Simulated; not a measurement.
# 1T-NiO2 monolayer in a perpendicular field

Aim: how the 1T-NiO2 monolayer screens a field along its normal, and what the field does to its bands. A positive field points along +c.

Program: an electronic-structure code. Level of theory: plane-wave DFT, PBE-D3(BJ), built-in PAW (set soft_1); PAW set soft_1. Results are calculated unless marked as measured.

## (1) Set-up

The cell holds 3 atoms: 2 O and 1 Ni. Cell: a = 2.590 Å, b = 2.590 Å, c = 34.990 Å, α = 90.0°, β = 90.0°, γ = 120.0°. Vacuum lies along c.

## (2) Relaxation

The starting cell is a guess, so the in-plane lattice and the atoms are relaxed first, with the slab cut off from its images along the normal.

Contents of input.yaml:

```yaml
crystal:
  lattice:
    - [2.589848, 0.0, 0.0]
    - [-1.294924, 2.2428741599, 0.0]
    - [0.0, 0.0, 34.9898191986]
  atoms:
    - { symbol: O, position: [0.6666666667, 0.3333333333, 0.4715657405] }
    - { symbol: Ni, position: [0.0, 0.0, 0.5] }
    - { symbol: O, position: [0.3333333333, 0.6666666667, 0.5284342595] }
  periodic: [true, true, false]
kpoints:
  mp_grid: { grid: [12, 12, 1] }
hamiltonian:
  xc: pbe
  dispersion: d3bj
  pseudopotentials: { kind: paw, paw: { folder: soft_1 } }
scf:
  occupations: { method: fermi_dirac, width: 0.05 }
  convergence: { dr2_threshold: 1.0e-09 }
relax:
  f_tol: 0.004
  max_steps: 90
  cell: {}
output:
  write_potential: true
  write_density: true
  volumetric_format: npy
```

The run is started by

```console
$ dft run input.yaml --threads 2 --pin off --max-ram 3072MiB --backend cpu --events-out ev --progress --plain --runs-dir out
```

Numbers of over 12 decimals in the logs are rounded to 6 here.

The program printed:

```text
Warning: relax.cell: scf.convergence.dr2_threshold = 1e-9 eV is looser than the 2.0868728378e-10 eV advised for a relaxation that steers and ends on the stress (1e-10 eV for each atom of the cell: 3, times the square of relax.cell.stress_2d_tol = 0.05 N/m over 12.0 Å (the atoms' height at the walk's start and 5 Å past either face), 4.170e-2 GPa, over a crystal's default 0.05). What an SCF threshold leaves in a stress goes as its square root, and in the free energy as the threshold itself, and one threshold admits the most on a small cell: [figures from the program's tests cut] Set scf.convergence.dr2_threshold to 2.0868728378e-10 eV or tighter. [rest of the remark cut]
Engine: dft, aarch64-unknown-linux-gnu
Pseudopotentials: kind: paw
Pseudopotential: O, paw, valence charge 6, recommended cutoff 420 eV (normal), soft_1/O.paw
Pseudopotential: Ni, paw, valence charge 18, recommended cutoff 420 eV (normal), soft_1/Ni.paw
Functional definition: PBE
  parameter kappa = 0.804
  parameter beta = 0.066725
  exchange = pbe_x(kappa = kappa, mu = beta*pi^2/3)
  correlation = pbe_c(beta = beta)
Crystal: 3 atoms, lattice volume = 203.245 Å³
Basis set: ecut = 420 eV, 4071 PW (Γ), exchange–correlation on 36×36×480 points (8 copies of the dense FFT grid, shifted against one another)
Bands: 19, of which v1, the nominal top of the filled ones, is band 15 counted from 1 (14 counted from 0)
Symmetry: 12 space group operations
Space group: P-3m1 (ITA 164), of the structure as read, at distance tolerance 5.9e-5 Å
k-points: 19 of 144
Non-local potential: O, projectors of the file, l = 0: 2, l = 1: 2, l = 2: 1
Non-local potential: Ni, projectors of the file, l = 0: 3, l = 1: 2, l = 2: 3, l = 3: 1
PAW form: soft (Blöchl's): semilocal exchange-correlation on the pseudo side does not see the compensation charge
PAW one-centre angular grid: O, 110 points (default); XC on 64 Gauss nodes
PAW one-centre angular grid: Ni, 590 points (default); XC on 64 Gauss nodes
Initial density: superposition of atomic densities (neutral atoms: chi_scale 0, normalization atom)
Initial wavefunctions: pseudopotential atomic-orbital guess
Functional: x = pbe(κ = 0.804, μ = 0.219515), c = pbe(β = 0.066725)
SCF iter   1: F=—  HF=-6973.052315 eV  |F-HF|=—  |Δ(HF+E_count)|=         —  Δρ=8.70e-2  dr2=1.08e1  ethr=3.10e-3  ⟨swp⟩=12.6  Hψ=2976  notcnv=0
preconditioner: auto → Resta (q_TF=auto, 1.983 Å⁻¹)  ε∞=1.8  [insulator: Δε(μ)=1.821 eV  Ē_g=13.614 eV  σ=0.050 eV  W_gap=1.00  n_scr=22 (ndim 8)  ℏωp=12.2 eV  f_vac=0.849  D(μ)=0.00/eV (n_scr^D=0)  ε∞_Penn≈1.8  vacuum switching on, ρ_ref=1.3e-2 e/Å³]
SCF iter   2: F=—  HF=-6977.032326 eV  |F-HF|=—  |Δ(HF+E_count)|=    3.98e0  Δρ=1.68e-1  dr2=4.05e1  ethr=3.10e-3  ⟨swp⟩=6.1  Hψ=1466  notcnv=0  recentre
preconditioner: auto → LDOS  [insulator: Δε(μ)=0.219 eV  Ē_g=14.115 eV  σ=0.050 eV  W_gap=0.80  n_scr=22 (ndim 8)  ℏωp=12.2 eV  f_vac=0.853  D(μ)=0.26/eV (n_scr^D=4)  ε∞_Penn≈1.7  β→1.0]
SCF iter   3: F=—  HF=-6971.906542 eV  |F-HF|=—  |Δ(HF+E_count)|=    5.13e0  Δρ=5.12e-2  dr2=3.49e0  ethr=3.10e-3  ⟨swp⟩=6.1  Hψ=1388  notcnv=0
SCF iter   4: F=—  HF=-6971.454222 eV  |F-HF|=—  |Δ(HF+E_count)|=   4.52e-1  Δρ=4.98e-3  dr2=1.42e-2  ethr=3.10e-3  ⟨swp⟩=3.3  Hψ=865  notcnv=0
SCF iter   5: F=—  HF=-6971.460485 eV  |F-HF|=—  |Δ(HF+E_count)|=   6.26e-3  Δρ=3.34e-3  dr2=1.40e-2  ethr=4.74e-5  ⟨swp⟩=3.7  Hψ=1100  notcnv=0
SCF iter   6: F=—  HF=-6971.458831 eV  |F-HF|=—  |Δ(HF+E_count)|=   1.65e-3  Δρ=5.31e-4  dr2=2.27e-4  ethr=4.66e-5  ⟨swp⟩=2.6  Hψ=542  notcnv=0
SCF iter   7: F=—  HF=-6971.458893 eV  |F-HF|=—  |Δ(HF+E_count)|=   6.21e-5  Δρ=6.88e-5  dr2=6.67e-6  ethr=7.56e-7  ⟨swp⟩=3.4  Hψ=912  notcnv=0
SCF iter   8: F=—  HF=-6971.458864 eV  |F-HF|=—  |Δ(HF+E_count)|=   2.91e-5  Δρ=4.63e-5  dr2=1.29e-6  ethr=2.22e-8  ⟨swp⟩=4.4  Hψ=991  notcnv=0
SCF iter   9: F=—  HF=-6971.458863 eV  |F-HF|=—  |Δ(HF+E_count)|=   6.34e-7  Δρ=9.54e-6  dr2=8.40e-8  ethr=4.29e-9  ⟨swp⟩=2.7  Hψ=737  notcnv=0
SCF iter  10: F=—  HF=-6971.458863 eV  |F-HF|=—  |Δ(HF+E_count)|=   1.38e-8  Δρ=1.91e-6  dr2=3.07e-9  ethr=2.80e-10  ⟨swp⟩=3.1  Hψ=670  notcnv=0
SCF iter  11: F=-6971.458863 eV  HF=-6971.458863 eV  |F-HF|=1.21e-10  |Δ(HF+E_count)|=  7.95e-10  Δρ=3.35e-7  dr2=7.07e-11  ethr=3.33e-12  ⟨swp⟩=13.4  Hψ=3073  notcnv=0
SCF 1 converged in 11 iterations: F = -6971.458863 eV  dr2 = 7.07e-11
  greatest PAW one-centre occupation: 1.000 electrons in one spin orbital (limit 2), on the Ni atom at site 1 (counted from 0), in its partial waves of l = 0
relax step   1: F+E_penalty+E_count = -6971.45886312 eV  Δ(F+E_penalty+E_count) = +0.000e0 eV  max|allowed force component| = 1.323e0 eV/Å  Δτ_max = 0.0000 Å  P = +23.812 N/m  Ω = 203.245 Å³  fix = [c, alpha, beta]  reactions: c +0.000 N/m  (11 SCF iters, accepted)
Crystal: 3 atoms, lattice volume = 216.768 Å³
Basis set: ecut = 420 eV, 4323 PW (Γ), exchange–correlation on 36×36×480 points (8 copies of the dense FFT grid, shifted against one another)
Initial density: handed on by an earlier stage of this run
Initial wavefunctions: those handed on with the density
iter 1 solved again at ethr=4.13e-4 eV; its pass at ethr=3.10e-3 eV (dr2=1.24e-1 eV) is discarded
SCF iter   1: F=—  HF=-6971.858075 eV  |F-HF|=—  |Δ(HF+E_count)|=         —  Δρ=8.68e-3  dr2=1.24e-1  ethr=4.13e-4  ⟨swp⟩=2.1  Hψ=2929  notcnv=0
preconditioner: auto → Resta (q_TF=auto, 1.962 Å⁻¹)  ε∞=1.9  [insulator: Δε(μ)=1.611 eV  Ē_g=12.472 eV  σ=0.050 eV  W_gap=1.00  n_scr=20 (ndim 8)  ℏωp=11.8 eV  f_vac=0.860  D(μ)=0.00/eV (n_scr^D=0)  ε∞_Penn≈1.9  vacuum switching on, ρ_ref=1.1e-2 e/Å³]
SCF iter   2: F=—  HF=-6971.922216 eV  |F-HF|=—  |Δ(HF+E_count)|=   6.41e-2  Δρ=2.08e-2  dr2=6.67e-1  ethr=4.13e-4  ⟨swp⟩=3.7  Hψ=827  notcnv=0  recentre
SCF iter   3: F=—  HF=-6971.844972 eV  |F-HF|=—  |Δ(HF+E_count)|=   7.72e-2  Δρ=2.44e-3  dr2=7.69e-3  ethr=4.13e-4  ⟨swp⟩=4.7  Hψ=1087  notcnv=0
SCF iter   4: F=—  HF=-6971.845358 eV  |F-HF|=—  |Δ(HF+E_count)|=   3.86e-4  Δρ=6.35e-4  dr2=4.01e-4  ethr=2.56e-5  ⟨swp⟩=2.8  Hψ=691  notcnv=0
SCF iter   5: F=—  HF=-6971.845506 eV  |F-HF|=—  |Δ(HF+E_count)|=   1.48e-4  Δρ=1.67e-4  dr2=4.23e-5  ethr=1.34e-6  ⟨swp⟩=3.5  Hψ=840  notcnv=0
SCF iter   6: F=—  HF=-6971.845542 eV  |F-HF|=—  |Δ(HF+E_count)|=   3.57e-5  Δρ=5.03e-5  dr2=3.90e-6  ethr=1.41e-7  ⟨swp⟩=2.5  Hψ=623  notcnv=0
SCF iter   7: F=—  HF=-6971.845560 eV  |F-HF|=—  |Δ(HF+E_count)|=   1.81e-5  Δρ=1.64e-5  dr2=4.24e-7  ethr=1.30e-8  ⟨swp⟩=3.3  Hψ=708  notcnv=0
SCF iter   8: F=—  HF=-6971.845547 eV  |F-HF|=—  |Δ(HF+E_count)|=   1.30e-5  Δρ=4.84e-6  dr2=3.99e-8  ethr=1.41e-9  ⟨swp⟩=2.2  Hψ=631  notcnv=0
[...]
relax step   4: F+E_penalty+E_count = -6972.02428265 eV  Δ(F+E_penalty+E_count) = -3.571e-3 eV  max|allowed force component| = 3.944e-2 eV/Å  Δτ_max = 0.0009 Å  P = +0.196 N/m  Ω = 235.720 Å³  energy of the carried Pulay correction = -1.439e-2 eV  fix = [c, alpha, beta]  reactions: c +0.000 N/m  (9 SCF iters, accepted)
[...]
relax step   5: F+E_penalty+E_count = -6972.02430065 eV  Δ(F+E_penalty+E_count) = -1.800e-5 eV  max|allowed force component| = 4.035e-3 eV/Å  Δτ_max = 0.0014 Å  P = +0.003 N/m  Ω = 235.906 Å³  energy of the carried Pulay correction = -1.446e-2 eV  fix = [c, alpha, beta]  reactions: c +0.000 N/m  (7 SCF iters, accepted)
[...]
relax step   6: F+E_penalty+E_count = -6972.02430917 eV  Δ(F+E_penalty+E_count) = -8.520e-6 eV  max|allowed force component| = 2.538e-5 eV/Å  Δτ_max = 0.0003 Å  P = -0.000 N/m  Ω = 235.887 Å³  energy of the carried Pulay correction = -1.446e-2 eV  fix = [c, alpha, beta]  reactions: c -0.000 N/m  (5 SCF iters, accepted)
[...]
relax step   7: F+E_penalty+E_count = -6972.06949069 eV  Δ(F+E_penalty+E_count) = -4.518e-2 eV  max|allowed force component| = 3.855e-3 eV/Å  Δτ_max = 0.0000 Å  P = +1.373 N/m  Ω = 235.887 Å³  fix = [c, alpha, beta]  reactions: c +0.000 N/m  stress off target by 1.37e0 N/m on what of the cell is left free  SCF on the basis re-selected at this cell (its energy is not comparable with the rows above)  (8 SCF iters)
[...]
relax step   8: F+E_penalty+E_count = -6972.07236556 eV  Δ(F+E_penalty+E_count) = -2.875e-3 eV  max|allowed force component| = 2.513e-3 eV/Å  Δτ_max = 0.0071 Å  P = +0.252 N/m  Ω = 238.727 Å³  energy of the carried Pulay correction = -1.209e-3 eV  fix = [c, alpha, beta]  reactions: c +0.000 N/m  (8 SCF iters, accepted)
[...]
relax step   9: F+E_penalty+E_count = -6972.07221641 eV  Δ(F+E_penalty+E_count) = +1.492e-4 eV  max|allowed force component| = 1.726e-4 eV/Å  Δτ_max = 0.0019 Å  P = +0.005 N/m  Ω = 239.404 Å³  energy of the carried Pulay correction = -1.518e-3 eV  fix = [c, alpha, beta]  reactions: c +0.000 N/m  (7 SCF iters, accepted)
iter 1 solved again at ethr=1.26e-7 eV; its pass at ethr=3.10e-3 eV (dr2=3.78e-5 eV) is discarded
SCF iter   1: F=—  HF=-6972.070412 eV  |F-HF|=—  |Δ(HF+E_count)|=         —  Δρ=1.47e-4  dr2=1.60e-6  ethr=1.26e-7  ⟨swp⟩=5.5  Hψ=4285  notcnv=0
preconditioner: auto → Resta (q_TF=auto, 1.930 Å⁻¹)  ε∞=1.9  [insulator: Δε(μ)=1.320 eV  Ē_g=11.815 eV  σ=0.050 eV  W_gap=1.00  n_scr=20 (ndim 8)  ℏωp=11.3 eV  f_vac=0.860  D(μ)=0.00/eV (n_scr^D=0)  ε∞_Penn≈1.9  vacuum switching on, ρ_ref=1.0e-2 e/Å³]
SCF iter   2: F=—  HF=-6972.072529 eV  |F-HF|=—  |Δ(HF+E_count)|=   2.12e-3  Δρ=7.62e-5  dr2=1.24e-6  ethr=5.33e-9  ⟨swp⟩=3.2  Hψ=859  notcnv=0
SCF iter   3: F=—  HF=-6972.073482 eV  |F-HF|=—  |Δ(HF+E_count)|=   9.53e-4  Δρ=8.14e-5  dr2=1.01e-5  ethr=4.14e-9  ⟨swp⟩=3.6  Hψ=910  notcnv=0  recentre
SCF iter   4: F=—  HF=-6972.073769 eV  |F-HF|=—  |Δ(HF+E_count)|=   2.88e-4  Δρ=6.17e-6  dr2=1.42e-8  ethr=4.14e-9  ⟨swp⟩=3.9  Hψ=932  notcnv=0
SCF iter   5: F=—  HF=-6972.073798 eV  |F-HF|=—  |Δ(HF+E_count)|=   2.83e-5  Δρ=2.13e-6  dr2=6.72e-9  ethr=4.75e-11  ⟨swp⟩=3.7  Hψ=772  notcnv=0
iter 6 met the thresholds in force, and the SCF goes on: an eigenvalue changes by 1.77 meV, over its tolerance of 1.18 meV (output.eigenvalues, Limitations)
SCF iter   6: F=-6972.073801 eV  HF=-6972.073800 eV  |F-HF|=4.86e-7  |Δ(HF+E_count)|=   2.48e-6  Δρ=6.63e-7  dr2=6.74e-10  ethr=3.33e-12  ⟨swp⟩=19.4  Hψ=3337  notcnv=0
SCF iter   7: F=-6972.073801 eV  HF=-6972.073801 eV  |F-HF|=2.12e-8  |Δ(HF+E_count)|=   4.65e-7  Δρ=5.37e-8  dr2=3.64e-12  ethr=2.25e-12  ⟨swp⟩=11.8  Hψ=2747  notcnv=0
SCF 10 converged in 7 iterations: F = -6972.073801 eV  dr2 = 3.64e-12
relax step  10: F+E_penalty+E_count = -6972.07380059 eV  Δ(F+E_penalty+E_count) = -1.584e-3 eV  max|allowed force component| = 4.210e-4 eV/Å  Δτ_max = 0.0000 Å  P = +0.016 N/m  Ω = 239.404 Å³  fix = [c, alpha, beta]  reactions: c +0.000 N/m  stress off target by 1.61e-2 N/m on what of the cell is left free  SCF on the basis re-selected at this cell (its energy is not comparable with the rows above)  (7 SCF iters)
basis re-selected at this cell: Δ(F+E_penalty+E_count) = -1.584e-3 eV, ΔP = +0.011 N/m vs the last step (what re-selecting the basis moved, of the pressure what is left beyond the Pulay correction that the steps carried, after the strain that the cell walked since its last selection, with what the two solves' SCF thresholds leave and, on support functions, any second-order correction that the steps lacked; it is no m [...]
WARN: The input density's exchange-correlation potential varies sharply where the density is thin. Do not read a vacuum level from v_tot or v_xc, or from such a field of the output density. On a cell that repeats whose density bears no net charge and no dipole along the vacuum's axis use v_es (v_loc + v_h of the components); under efield.dipole_correction with no amplitude use v_es + v_field, which holds any external [...]
SCF converged after 7 iterations
an eigenvalue changed by more than its tolerance at an iteration that met the thresholds in force, so the SCF went on 1 time: the last check found none over its tolerance
Free energy (F): -6972.073801 eV
Harris-Foulkes:  -6972.073801 eV  (|F-HF|=2.12e-8)
Internal energy: -6972.073800 eV  (E = F + TS)
E sigma→0 (E₀):  -6972.073800 eV
Entropy (-TS):   -0.000000 eV (-0.000 meV/atom)
Fermi energy:    -7.441702 eV
--- Per-component energies (eV) ---
  E_band       = -959.066604
  E_kinetic    = 667.465312
  E_local      = -98023.790749  (includes V_loc(G=0)·N_el)
  E_nonlocal   = -17.438857
  E_hartree    = 48702.046971
  E_xc         = -254.635625
  E_vxc        = -326.425770  (∫ρ·V_xc dr)
  E_paw        = -1969.516339  (= ΣΔE_a)
  E_vpaw       = -662.972973  (= ΣTr[D̂ρ^β])
  E_aug_tail   = 0.002263  (compensation charges beyond the density's cutoff)
  E_ewald      = 43924.105473
  E_disp       = -0.312249  (pairwise vdW)
  E_smearing   = -0.000000  (= −TS)
  E_closure    = 0.000000  (closes the sum)
  Σ components = -6972.073801   (vs F -6972.073801, Δ=0.00e0)
--- Forces (eV/Å), atoms counted from 1 ---
  atom   1  O      0.00000000     0.00000000    -0.00042100
  atom   2  Ni     0.00000000     0.00000000     0.00000000
  atom   3  O     -0.00000000    -0.00000000     0.00042100
  max |Σ_I F_I| component: 2.78e-17 eV/Å
--- 2D stress c σ (N/m, compression-positive) ---
        0.016119       0.000000       0.000000
        0.000000       0.016119       0.000000
        0.000000       0.000000       0.000000
  P = ½ c Tr σ = 0.0161 N/m
--- Band table (eV; the first three rows and the last of 19) ---
  k-point 0: bands = [... 11 lower, -9.3062, -9.0015, -9.0015, -8.1951, -5.6937, -5.6937, -0.8258, -0.3430]
  k-point 1: bands = [... 11 lower, -9.1881, -9.1080, -8.8690, -8.1283, -5.9233, -5.7455, -0.5964, -0.1748]
  k-point 2: bands = [... 11 lower, -9.3200, -8.8109, -8.7109, -8.1309, -6.4450, -5.8514, 0.0238, 0.3203]
  k-point 18: bands = [... 11 lower, -10.7131, -9.7231, -8.7160, -8.7160, -6.4403, -6.4403, 6.3642, 6.3793]
  the weakly bound empty levels are not read free of the cell's end (no_gap_told)
--- Relaxed structure (8 steps of the walk, 8 accepted, 2 SCFs on fresh bases) ---
  F+E_penalty+E_count = -6972.07380059 eV   max|allowed force component| = 4.210e-4 eV/Å   (the final SCF, on the basis selected at the relaxed cell)
  cell:  # Å, volume = 239.4039 Å³
    - [2.810797, 0.0, 0]
    - [-1.405398, 2.434221, 0]
    - [0, 0, 34.9898191986]
  atoms:
    - { symbol: O, position: [0.666667, 0.333333, 0.472971] }
    - { symbol: Ni, position: [0, 0, 0.5] }
    - { symbol: O, position: [0.333333, 0.666667, 0.527029] }
```

The job ended after 23 s (2 threads of Arm Neoverse V2, shared host; peak memory 0.5 GiB; 45 s of CPU time).

This run has no spin polarisation, although Ni can carry a moment.

Relaxation path:

```
step  energy less that of the first step (eV)  largest force component (eV/Å)  volume (Å³)
   1                                   0.0000                          1.3227       203.25
   2                                  -0.3867                          0.7028       216.77
   3                                  -0.5618                          0.1832       233.25
   4                                  -0.5654                          0.0394       235.72
   5                                  -0.5654                          0.0040       235.91
   6                                  -0.5654                          0.0000       235.89
  7*                                  -0.6106                          0.0039       235.89
   8                                  -0.6135                          0.0025       238.73
   9                                  -0.6134                          0.0002       239.40
 10*                                  -0.6149                          0.0004       239.40
```

Relaxation steps marked * repeat the geometry before them on a plane-wave basis chosen anew for their cell, so energy and pressure can jump there.

Forces are held to the 12 operations that the run works with; a distortion that breaks them can't arise in this run.

```
cell as run  before  after  change
      a (Å)   2.590  2.811  +8.5 %
      b (Å)   2.590  2.811  +8.5 %
```

The atoms that moved most (Å, along periodic axes as changes of fractional coordinates times the final cell, across vacuum about the mean position):

```
atom     dx     dy      dz  length
  O1  0.000  0.000   0.049   0.049
  O3  0.000  0.000  -0.049   0.049
```

The relaxed structure:

```cif
data_structure
_symmetry_space_group_name_H-M 'P 1'
_symmetry_Int_Tables_number 1
_cell_length_a 2.8108
_cell_length_b 2.8108
_cell_length_c 34.9898
_cell_angle_alpha 90.000
_cell_angle_beta 90.000
_cell_angle_gamma 120.000
_cell_volume 239.40
loop_
_atom_site_label
_atom_site_type_symbol
_atom_site_fract_x
_atom_site_fract_y
_atom_site_fract_z
_atom_site_occupancy
O1 O 0.66667 0.33333 0.47297 1
Ni2 Ni 0.00000 0.00000 0.50000 1
O3 O 0.33333 0.66667 0.52703 1
```

The lattice constant a goes from 2.590 to 2.811 Å.

[end of part 1 of 2]

[Logs are printed without paths, hosts, clocks, repeated set-up lines and the standing remarks that a program may print on its own settings, such as how far it seeks lower states.]

[Hosts, paths, dates, database ids (printed as entryN), source tags and the programs' standing remarks are cut or masked in the printed files.]

[Maps of the electrostatic potential energy from the program leave out the sawtooth potential of an applied field or a dipole correction, so their vacuum need not be flat; planar profiles and work functions include it.]
